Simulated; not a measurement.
# Phonons of VAgPt in the AlB2 type

The plan: relax VAgPt in the AlB2 type, check its phonons, and, if the lattice is stable, compute its Eliashberg function and ρ(T).

Calculated with an electronic-structure code; DFT PBEsol, scalar-relativistic, plane waves, PAW; PAW set soft_1.

The structure was built from a prototype and need not be the compound's stable phase.

## Step 1: Set-up

The structure is hexagonal, space group P-6m2 (No. 187). Conventional cell: a = 3.697 Å, b = 3.697 Å, c = 3.881 Å, α = 90.00°, β = 90.00°, γ = 120.00°. Nearest to V lie 6 Pt at 2.88 Å and 6 Ag at 2.88 Å. Nearest to Ag lie 3 Pt at 2.13 Å and 6 V at 2.88 Å. Nearest to Pt lie 3 Ag at 2.13 Å and 6 V at 2.88 Å. Farther neighbours are not listed.

As a file:

```cif
data_structure
_symmetry_space_group_name_H-M 'P-6m2'
_symmetry_Int_Tables_number 187
_cell_length_a 3.6967
_cell_length_b 3.6967
_cell_length_c 3.8815
_cell_angle_alpha 90.000
_cell_angle_beta 90.000
_cell_angle_gamma 120.000
_cell_volume 45.94
loop_
_atom_site_label
_atom_site_type_symbol
_atom_site_symmetry_multiplicity
_atom_site_Wyckoff_symbol
_atom_site_fract_x
_atom_site_fract_y
_atom_site_fract_z
_atom_site_occupancy
V1 V 1 a 0.00000 0.00000 0.00000 1
Ag1 Ag 1 d 0.33333 0.66667 0.50000 1
Pt1 Pt 1 f 0.66667 0.33333 0.50000 1
```

## Step 2: Rough relaxation

Large forces or a large pressure at the start call for a first relaxation with loose thresholds.

Contents of input.yaml:

```yaml
crystal:
  lattice:
    - [3.69666, 0.0, 0.0]
    - [-1.84833, 3.2014, 0.0]
    - [0.0, 0.0, 3.88149]
  atoms:
    - { symbol: V, position: [0.0, 0.0, 0.0] }
    - { symbol: Ag, position: [0.33333333, 0.66666667, 0.5] }
    - { symbol: Pt, position: [0.66666667, 0.33333333, 0.5] }
kpoints:
  mp_grid: { grid: [6, 6, 6] }
hamiltonian:
  xc: pbesol
  pseudopotentials: { kind: paw, paw: { folder: soft_1 }, xc_functional: pbe }
scf:
  occupations: { method: gaussian, width: 0.1 }
output:
  forces: true
  stress: true
  eigenvalues: true
relax:
  adjacent_minimum: "off"
  f_tol: 0.05
  max_steps: 80
  cell: { stress_tol: 0.5 }
```

The run is started by

```sh
$ dft run input.yaml --threads 4 --pin off --max-ram 12288MiB --backend cpu --events-out ev --progress --plain --runs-dir out
```

Numbers of over 12 decimals in the logs are rounded to 6 here.

Output:

```text
The last accepted step is kept in <dir> (removed where the run ends without a failure and the disk answers)
Engine: dft, aarch64-unknown-linux-gnu
Pseudopotentials: kind: paw
Pseudopotential: V, paw, valence charge 13, recommended cutoff 420 eV (normal), soft_1/V.paw
Pseudopotential: Ag, paw, valence charge 19, recommended cutoff 420 eV (normal), soft_1/Ag.paw
Pseudopotential: Pt, paw, valence charge 18, recommended cutoff 420 eV (normal), soft_1/Pt.paw
Functional definition: PBEsol
  exchange = pbesol_x
  correlation = pbesol_c
Crystal: 3 atoms, lattice volume = 45.935 Å³
Basis set: ecut = 420 eV, 889 PW (Γ), exchange–correlation on 50×50×54 points (8 copies of the dense FFT grid, shifted against one another)
Bands: 30, of which v1, the nominal top of the filled ones, is band 25 counted from 1 (24 counted from 0)
Symmetry: 12 space group operations
Space group: P-6m2 (ITA 187), of the structure as read, at distance tolerance 3.6e-5 Å
k-points: 28 of 216 (time reversal used)
Non-local potential: V, projectors of the file, l = 0: 3, l = 1: 2, l = 2: 3, l = 3: 1
Non-local potential: Ag, projectors of the file, l = 0: 3, l = 1: 2, l = 2: 2, l = 3: 1
Non-local potential: Pt, projectors of the file, l = 0: 3, l = 1: 2, l = 2: 2, l = 3: 1
PAW form: soft (Blöchl's): semilocal exchange-correlation on the pseudo side does not see the compensation charge
PAW frozen core: V, regenerated for the run's functional, and the local potential with it (the file was generated under x = pbe(κ = 0.804, μ = 0.219515), c = pbe(β = 0.066725))
PAW frozen core: Ag, regenerated for the run's functional, and the local potential with it (the file was generated under x = pbe(κ = 0.804, μ = 0.219515), c = pbe(β = 0.066725))
PAW frozen core: Pt, regenerated for the run's functional, and the local potential with it (the file was generated under x = pbe(κ = 0.804, μ = 0.219515), c = pbe(β = 0.066725))
PAW one-centre angular grid: V, 590 points (default); XC on 64 Gauss nodes
PAW one-centre angular grid: Ag, 590 points (default); XC on 64 Gauss nodes
PAW one-centre angular grid: Pt, 590 points (default); XC on 64 Gauss nodes
Initial density: superposition of atomic densities (chi_scale 0.1, normalization cell, long waves kept (reshape's long-wave potential 0.00 eV rms))
Initial wavefunctions: pseudopotential atomic-orbital guess
Functional: x = pbesol(κ = 0.804, μ = 0.123457), c = pbesol(β = 0.046)
SCF iter   1: F=—  HF=-22795.496715 eV  |F-HF|=—  |Δ(HF+E_count)|=         —  Δρ=4.75e-1  dr2=1.86e2  ethr=3.10e-3  ⟨swp⟩=4.0  Hψ=2737  notcnv=0
preconditioner: auto → Kerker (q_TF=auto, 2.767 Å⁻¹)  [metal: Δε(μ)=0.008 eV  Ē_g=5.547 eV  σ=0.100 eV  W_gap=0.04  n_scr=20 (ndim 8)  ℏωp=27.9 eV  f_vac=0.000  D(μ)=4.41/eV (n_scr^D=58)]
SCF iter   2: F=—  HF=-22787.426555 eV  |F-HF|=—  |Δ(HF+E_count)|=    8.07e0  Δρ=1.51e-1  dr2=2.13e1  ethr=3.10e-3  ⟨swp⟩=2.9  Hψ=1831  notcnv=0  defer=4
SCF iter   3: F=—  HF=-22785.926748 eV  |F-HF|=—  |Δ(HF+E_count)|=    1.50e0  Δρ=6.16e-2  dr2=3.30e0  ethr=3.10e-3  ⟨swp⟩=2.3  Hψ=1421  notcnv=0  defer=1
SCF iter   4: F=—  HF=-22785.685826 eV  |F-HF|=—  |Δ(HF+E_count)|=   2.41e-1  Δρ=2.44e-2  dr2=5.01e-1  ethr=3.10e-3  ⟨swp⟩=2.0  Hψ=1087  notcnv=0  defer=1
SCF iter   5: F=—  HF=-22785.634096 eV  |F-HF|=—  |Δ(HF+E_count)|=   5.17e-2  Δρ=7.88e-3  dr2=3.97e-2  ethr=1.00e-3  ⟨swp⟩=2.0  Hψ=1005  notcnv=0
SCF iter   6: F=—  HF=-22785.626310 eV  |F-HF|=—  |Δ(HF+E_count)|=   7.79e-3  Δρ=2.06e-3  dr2=1.27e-3  ethr=7.94e-5  ⟨swp⟩=1.7  Hψ=1146  notcnv=0
SCF iter   7: F=—  HF=-22785.626097 eV  |F-HF|=—  |Δ(HF+E_count)|=   2.13e-4  Δρ=6.37e-4  dr2=3.34e-4  ethr=2.55e-6  ⟨swp⟩=2.9  Hψ=1535  notcnv=0
SCF iter   8: F=—  HF=-22785.626027 eV  |F-HF|=—  |Δ(HF+E_count)|=   6.99e-5  Δρ=2.06e-4  dr2=3.09e-5  ethr=6.69e-7  ⟨swp⟩=2.4  Hψ=1291  notcnv=0
SCF iter   9: F=—  HF=-22785.626027 eV  |F-HF|=—  |Δ(HF+E_count)|=   4.17e-7  Δρ=6.45e-5  dr2=2.87e-6  ethr=6.18e-8  ⟨swp⟩=2.0  Hψ=1126  notcnv=0
SCF iter  10: F=—  HF=-22785.626027 eV  |F-HF|=—  |Δ(HF+E_count)|=   5.57e-7  Δρ=2.33e-5  dr2=3.33e-7  ethr=5.74e-9  ⟨swp⟩=2.3  Hψ=1248  notcnv=0
SCF iter  11: F=-22785.626026 eV  HF=-22785.626026 eV  |F-HF|=2.08e-9  |Δ(HF+E_count)|=   4.12e-8  Δρ=3.91e-6  dr2=6.71e-9  ethr=2.00e-10  ⟨swp⟩=4.5  Hψ=2832  notcnv=0
SCF 1 converged in 11 iterations: F = -22785.626026 eV  dr2 = 6.71e-9
  greatest PAW one-centre occupation: 1.001 electrons in one spin orbital (limit 2), on the Ag atom at site 1 (counted from 0), in its partial waves of l = 0
relax step   1: F+E_penalty+E_count = -22785.62602648 eV  Δ(F+E_penalty+E_count) = +0.000e0 eV  max|allowed force component| = 7.710e-17 eV/Å  Δτ_max = 0.0000 Å  P = +68.224 GPa  Ω = 45.935 Å³  (11 SCF iters, dr2 threshold 1.00e-7 eV, accepted)
Crystal: 3 atoms, lattice volume = 50.125 Å³
Basis set: ecut = 420 eV, 997 PW (Γ), exchange–correlation on 50×50×54 points (8 copies of the dense FFT grid, shifted against one another)
Initial density: handed on by an earlier stage of this run
Initial wavefunctions: those handed on with the density
SCF iter   1: F=—  HF=-22788.159343 eV  |F-HF|=—  |Δ(HF+E_count)|=         —  Δρ=5.29e-2  dr2=2.71e0  ethr=3.10e-3  ⟨swp⟩=5.3  Hψ=3304  notcnv=0
preconditioner: auto → Kerker (q_TF=auto, 2.727 Å⁻¹)  [metal: Δε(μ)=0.017 eV  Ē_g=6.083 eV  σ=0.100 eV  W_gap=0.10  n_scr=20 (ndim 8)  ℏωp=26.7 eV  f_vac=0.000  D(μ)=7.35/eV (n_scr^D=108)]
SCF iter   2: F=—  HF=-22787.967900 eV  |F-HF|=—  |Δ(HF+E_count)|=   1.91e-1  Δρ=1.90e-2  dr2=4.11e-1  ethr=3.10e-3  ⟨swp⟩=2.0  Hψ=1173  notcnv=0  defer=1
SCF iter   3: F=—  HF=-22787.937452 eV  |F-HF|=—  |Δ(HF+E_count)|=   3.04e-2  Δρ=6.55e-3  dr2=1.24e-2  ethr=8.23e-4  ⟨swp⟩=1.2  Hψ=843  notcnv=0  defer=2
SCF iter   4: F=—  HF=-22787.936533 eV  |F-HF|=—  |Δ(HF+E_count)|=   9.19e-4  Δρ=4.61e-3  dr2=1.05e-2  ethr=2.49e-5  ⟨swp⟩=2.0  Hψ=1512  notcnv=0  defer=2
SCF iter   5: F=—  HF=-22787.935071 eV  |F-HF|=—  |Δ(HF+E_count)|=   1.46e-3  Δρ=1.67e-3  dr2=2.90e-3  ethr=2.11e-5  ⟨swp⟩=1.0  Hψ=838  notcnv=0  defer=2
SCF iter   6: F=—  HF=-22787.934781 eV  |F-HF|=—  |Δ(HF+E_count)|=   2.90e-4  Δρ=2.58e-4  dr2=4.10e-5  ethr=5.80e-6  ⟨swp⟩=1.0  Hψ=839  notcnv=0  defer=2
SCF iter   7: F=—  HF=-22787.934738 eV  |F-HF|=—  |Δ(HF+E_count)|=   4.30e-5  Δρ=8.01e-5  dr2=4.31e-6  ethr=8.20e-8  ⟨swp⟩=2.0  Hψ=1106  notcnv=0  defer=2
SCF iter   8: F=—  HF=-22787.934737 eV  |F-HF|=—  |Δ(HF+E_count)|=   7.17e-7  Δρ=2.50e-5  dr2=4.88e-7  ethr=8.61e-9  ⟨swp⟩=2.2  Hψ=1085  notcnv=0  defer=2
[...]
relax step   5: F+E_penalty+E_count = -22790.93012737 eV  Δ(F+E_penalty+E_count) = -6.793e-1 eV  max|allowed force component| = 8.018e-17 eV/Å  Δτ_max = 0.0000 Å  P = -0.360 GPa  Ω = 50.114 Å³  energy of the carried Pulay correction = -4.675e-3 eV  (7 SCF iters, dr2 threshold 3.00e-7 eV, accepted)
relax step   6: F+E_penalty+E_count = -22791.56604901 eV  Δ(F+E_penalty+E_count) = -6.359e-1 eV  max|allowed force component| = 1.789e-16 eV/Å  Δτ_max = 0.0000 Å  P = -2.244 GPa  Ω = 48.388 Å³  energy of the carried Pulay correction = -3.603e-3 eV  (7 SCF iters, dr2 threshold 3.00e-7 eV, accepted)
relax step   7: F+E_penalty+E_count = -22792.18927186 eV  Δ(F+E_penalty+E_count) = -6.232e-1 eV  max|allowed force component| = 8.018e-17 eV/Å  Δτ_max = 0.0000 Å  P = -1.846 GPa  Ω = 46.384 Å³  energy of the carried Pulay correction = -2.231e-3 eV  (7 SCF iters, dr2 threshold 3.00e-7 eV, accepted)
relax step   8: F+E_penalty+E_count = -22792.62939782 eV  Δ(F+E_penalty+E_count) = -4.401e-1 eV  max|allowed force component| = 8.789e-17 eV/Å  Δτ_max = 0.0000 Å  P = +2.307 GPa  Ω = 44.252 Å³  energy of the carried Pulay correction = -6.654e-4 eV  (6 SCF iters, dr2 threshold 3.00e-7 eV, accepted)
relax step   9: F+E_penalty+E_count = -22792.65134690 eV  Δ(F+E_penalty+E_count) = -2.195e-2 eV  max|allowed force component| = 1.758e-16 eV/Å  Δτ_max = 0.0000 Å  P = +8.192 GPa  Ω = 42.818 Å³  energy of the carried Pulay correction = +3.947e-4 eV  (6 SCF iters, dr2 threshold 3.00e-7 eV, accepted)
relax step  10: F+E_penalty+E_count = -22792.70471786 eV  Δ(F+E_penalty+E_count) = -5.337e-2 eV  max|allowed force component| = 1.750e-16 eV/Å  Δτ_max = 0.0000 Å  P = -2.355 GPa  Ω = 44.650 Å³  energy of the carried Pulay correction = -1.185e-3 eV  (6 SCF iters, dr2 threshold 3.00e-7 eV, accepted)
relax step  11: F+E_penalty+E_count = -22792.70826801 eV  Δ(F+E_penalty+E_count) = -3.550e-3 eV  max|allowed force component| = 7.401e-17 eV/Å  Δτ_max = 0.0000 Å  P = +0.252 GPa  Ω = 44.201 Å³  energy of the carried Pulay correction = -7.769e-4 eV  (6 SCF iters, dr2 threshold 3.00e-7 eV, accepted)
relax step  12: F+E_penalty+E_count = -22792.81404740 eV  Δ(F+E_penalty+E_count) = -1.058e-1 eV  max|allowed force component| = 1.226e-16 eV/Å  Δτ_max = 0.0000 Å  P = +3.974 GPa  Ω = 44.201 Å³  stress off target by 5.82e0 GPa  SCF on the basis re-selected at this cell (its energy is not comparable with the rows above)  (6 SCF iters)
relax step  13: F+E_penalty+E_count = -22792.82891720 eV  Δ(F+E_penalty+E_count) = -1.487e-2 eV  max|allowed force component| = 6.168e-17 eV/Å  Δτ_max = 0.0000 Å  P = +0.837 GPa  Ω = 44.833 Å³  energy of the carried Pulay correction = -4.325e-4 eV  (6 SCF iters, dr2 threshold 3.00e-7 eV, accepted)
relax step  14: F+E_penalty+E_count = -22792.82955720 eV  Δ(F+E_penalty+E_count) = -6.400e-4 eV  max|allowed force component| = 6.168e-17 eV/Å  Δτ_max = 0.0000 Å  P = +0.011 GPa  Ω = 45.011 Å³  energy of the carried Pulay correction = -5.537e-4 eV  (6 SCF iters, dr2 threshold 3.00e-7 eV, accepted)
iter 1 solved again at ethr=2.26e-8 eV; its pass at ethr=3.10e-3 eV (dr2=1.13e-5 eV) is discarded
SCF iter   1: F=—  HF=-22792.830034 eV  |F-HF|=—  |Δ(HF+E_count)|=         —  Δρ=5.09e-4  dr2=2.57e-6  ethr=2.26e-8  ⟨swp⟩=3.0  Hψ=4939  notcnv=0
preconditioner: auto → none  [metal: Δε(μ)=0.061 eV  Ē_g=5.830 eV  σ=0.100 eV  W_gap=0.31  n_scr=8 (ndim 8)  ℏωp=28.2 eV  f_vac=0.000  D(μ)=2.34/eV (n_scr^D=26)]
SCF iter   2: F=—  HF=-22792.830095 eV  |F-HF|=—  |Δ(HF+E_count)|=   6.08e-5  Δρ=2.54e-4  dr2=6.36e-7  ethr=5.13e-9  ⟨swp⟩=1.0  Hψ=840  notcnv=0
SCF iter   3: F=—  HF=-22792.830105 eV  |F-HF|=—  |Δ(HF+E_count)|=   9.73e-6  Δρ=1.20e-5  dr2=3.88e-8  ethr=1.27e-9  ⟨swp⟩=1.0  Hψ=840  notcnv=0
iter 4 did not close the SCF: its close was put off for the readings that it lacked (scf_convergence_deferred on its scf_iter line)
SCF iter   4: F=-22792.830105 eV  HF=-22792.830105 eV  |F-HF|=3.64e-12  |Δ(HF+E_count)|=   3.08e-9  Δρ=7.84e-7  dr2=8.48e-11  ethr=7.77e-11  ⟨swp⟩=2.0  Hψ=1400  notcnv=0
iter 5 did not close the SCF: its close was put off for the readings that it lacked (scf_convergence_deferred on its scf_iter line)
SCF iter   5: F=-22792.830105 eV  HF=-22792.830105 eV  |F-HF|=3.64e-12  |Δ(HF+E_count)|=  5.82e-11  Δρ=1.84e-7  dr2=7.09e-12  ethr=1.00e-12  ⟨swp⟩=1.0  Hψ=841  notcnv=0
SCF iter   6: F=-22792.830105 eV  HF=-22792.830105 eV  |F-HF|=0.00e0  |Δ(HF+E_count)|=    0.00e0  Δρ=4.11e-8  dr2=4.67e-13  ethr=1.00e-12  ⟨swp⟩=1.1  Hψ=1799  notcnv=0
SCF 15 converged in 6 iterations: F = -22792.830105 eV  dr2 = 4.67e-13
relax step  15: F+E_penalty+E_count = -22792.83010488 eV  Δ(F+E_penalty+E_count) = -5.477e-4 eV  max|allowed force component| = 6.168e-17 eV/Å  Δτ_max = 0.0000 Å  P = +0.009 GPa  Ω = 45.011 Å³  stress off target by 2.12e-2 GPa  SCF on the basis re-selected at this cell (its energy is not comparable with the rows above)  (6 SCF iters)
basis re-selected at this cell: Δ(F+E_penalty+E_count) = -5.477e-4 eV, ΔP = -0.002 GPa vs the last step (what re-selecting the basis moved, of the pressure what is left beyond the Pulay correction that the steps carried, after the strain that the cell walked since its last selection, with what the two solves' SCF thresholds leave and, on support functions, any second-order correction that the steps lacked; it is no m [...]
SCF converged after 6 iterations
Free energy (F): -22792.830105 eV
Harris-Foulkes:  -22792.830105 eV  (|F-HF|=0.00e0)
Internal energy: -22792.818414 eV  (E = F + TS)
E sigma→0 (E₀):  -22792.824259 eV
Entropy (-TS):   -0.011691 eV (-3.897 meV/atom)
Fermi energy:    19.362835 eV
--- Per-component energies (eV) ---
  E_band       = -517.054633
  E_kinetic    = 1359.012237
  E_local      = -4557.198734  (includes V_loc(G=0)·N_el)
  E_nonlocal   = 322.671672
  E_hartree    = 2002.891224
  E_xc         = -504.522035
  E_vxc        = -618.533645  (∫ρ·V_xc dr)
  E_paw        = -14330.696264  (= ΣΔE_a)
  E_vpaw       = -1028.791211  (= ΣTr[D̂ρ^β])
  E_aug_tail   = 0.002569  (compensation charges beyond the density's cutoff)
  E_ewald      = -7085.738534
  E_core_change = 0.759451  (= ΣΔE_core)
  E_smearing   = -0.011691  (= −TS)
  E_closure    = 0.000000  (closes the sum)
  Σ components = -22792.830105   (vs F -22792.830105, Δ=0.00e0)
--- Forces (eV/Å), atoms counted from 1 ---
  atom   1  V     -0.00000000     0.00000000     0.00000000
  atom   2  Ag     0.00000000    -0.00000000     0.00000000
  atom   3  Pt     0.00000000     0.00000000     0.00000000
  max |Σ_I F_I| component: 3.70e-17 eV/Å
--- Stress (GPa, compression-positive) ---
        0.021194      -0.000000       0.000000
       -0.000000       0.021194       0.000000
        0.000000       0.000000      -0.015960
  P = ⅓ Tr σ = 0.0088 GPa (0.088 kbar)
--- Band table (eV; the first three rows and the last of 28) ---
  k-point 0: bands = [... 21 lower, 18.1106, 18.2529, 18.2529, 18.3453, 18.3453, 21.1775, 21.1775, 25.5654, ... 1 higher]
  k-point 1: bands = [... 21 lower, 17.1605, 17.1605, 18.8198, 19.3663, 19.3663, 20.8076, 20.8076, 25.7130, ... 1 higher]
  k-point 2: bands = [... 21 lower, 16.0471, 17.5647, 20.1805, 20.1805, 20.4222, 20.4222, 20.4757, 25.1812, ... 1 higher]
  k-point 27: bands = [... 21 lower, 18.2351, 18.7934, 19.1659, 19.2288, 20.4938, 21.1981, 21.5022, 23.1511, ... 1 higher]
--- Relaxed structure (13 steps of the walk, 13 accepted, 2 SCFs on fresh bases) ---
  F+E_penalty+E_count = -22792.83010488 eV   max|allowed force component| = 6.168e-17 eV/Å   (the final SCF, on the basis selected at the relaxed cell)
  cell:  # Å, volume = 45.0114 Å³
    - [4.445570, 0, 0.0]
    - [-2.222785, 3.849976, 0.0]
    - [0.0, 0.0, 2.629885]
  atoms:
    - { symbol: V, position: [0, 0, 0.0] }
    - { symbol: Ag, position: [0.333333, 0.666667, 0.5] }
    - { symbol: Pt, position: [0.666667, 0.333333, 0.5] }
```

Elapsed: 20 s, on 4 threads of Arm Neoverse V1, shared host; peak memory 0.42 GiB.

This run has no spin polarisation, although V can carry a moment.

Relaxation path:

```
step  energy less that of the first step (eV)  largest force component (eV/Å)  pressure (GPa)  volume (Å³)
   1                                   0.0000                          0.0000           68.22        45.94
   2                                  -2.3087                          0.0000           30.36        50.12
   3                                  -3.7452                          0.0000           12.55        51.47
   4                                  -4.6248                          0.0000            3.87        51.27
   5                                  -5.3041                          0.0000           -0.36        50.11
   6                                  -5.9400                          0.0000           -2.24        48.39
   7                                  -6.5632                          0.0000           -1.85        46.38
   8                                  -7.0034                          0.0000            2.31        44.25
   9                                  -7.0253                          0.0000            8.19        42.82
  10                                  -7.0787                          0.0000           -2.35        44.65
  11                                  -7.0822                          0.0000            0.25        44.20
 12*                                  -7.1880                          0.0000            3.97        44.20
  13                                  -7.2029                          0.0000            0.84        44.83
  14                                  -7.2035                          0.0000            0.01        45.01
 15*                                  -7.2041                          0.0000            0.01        45.01
```

Relaxation steps marked * repeat the geometry before them on a plane-wave basis chosen anew for their cell, so energy and pressure can jump there.

The run keeps the 12 symmetry operations that it works with, so distortions that break them were not tested.

```
     cell as run  before  after   change
           a (Å)   3.697  4.446  +20.3 %
           b (Å)   3.697  4.446  +20.3 %
           c (Å)   3.881  2.630  -32.2 %
volume (Å³/atom)   15.31  15.00   -2.0 %
```

Final coordinates:

```xyz
3
Lattice="4.4456 0.0000 0.0000 -2.2228 3.8500 0.0000 0.0000 0.0000 2.6299" Properties=species:S:1:pos:R:3 pbc="T T T"
V     0.0000    0.0000    0.0000
Ag    0.0000    2.5667    1.3149
Pt    2.2228    1.2833    1.3149
```

This step gave:

* pressure: 0.008809 GPa
* volume per atom: 15.00 Å³/atom
* metallic on mesh: yes
* gap on the k-mesh: 0 eV

The largest force is now zero by symmetry and the largest stress component 0.021 GPa.

(Continued in part 2 of 3.)

[Logs are printed without paths, hosts, clocks, repeated set-up lines and the standing remarks that a program may print on its own settings, such as how far it seeks lower states.]

[Hosts, paths, dates, database ids (printed as entryN), source tags and the programs' standing remarks are cut or masked in the printed files.]
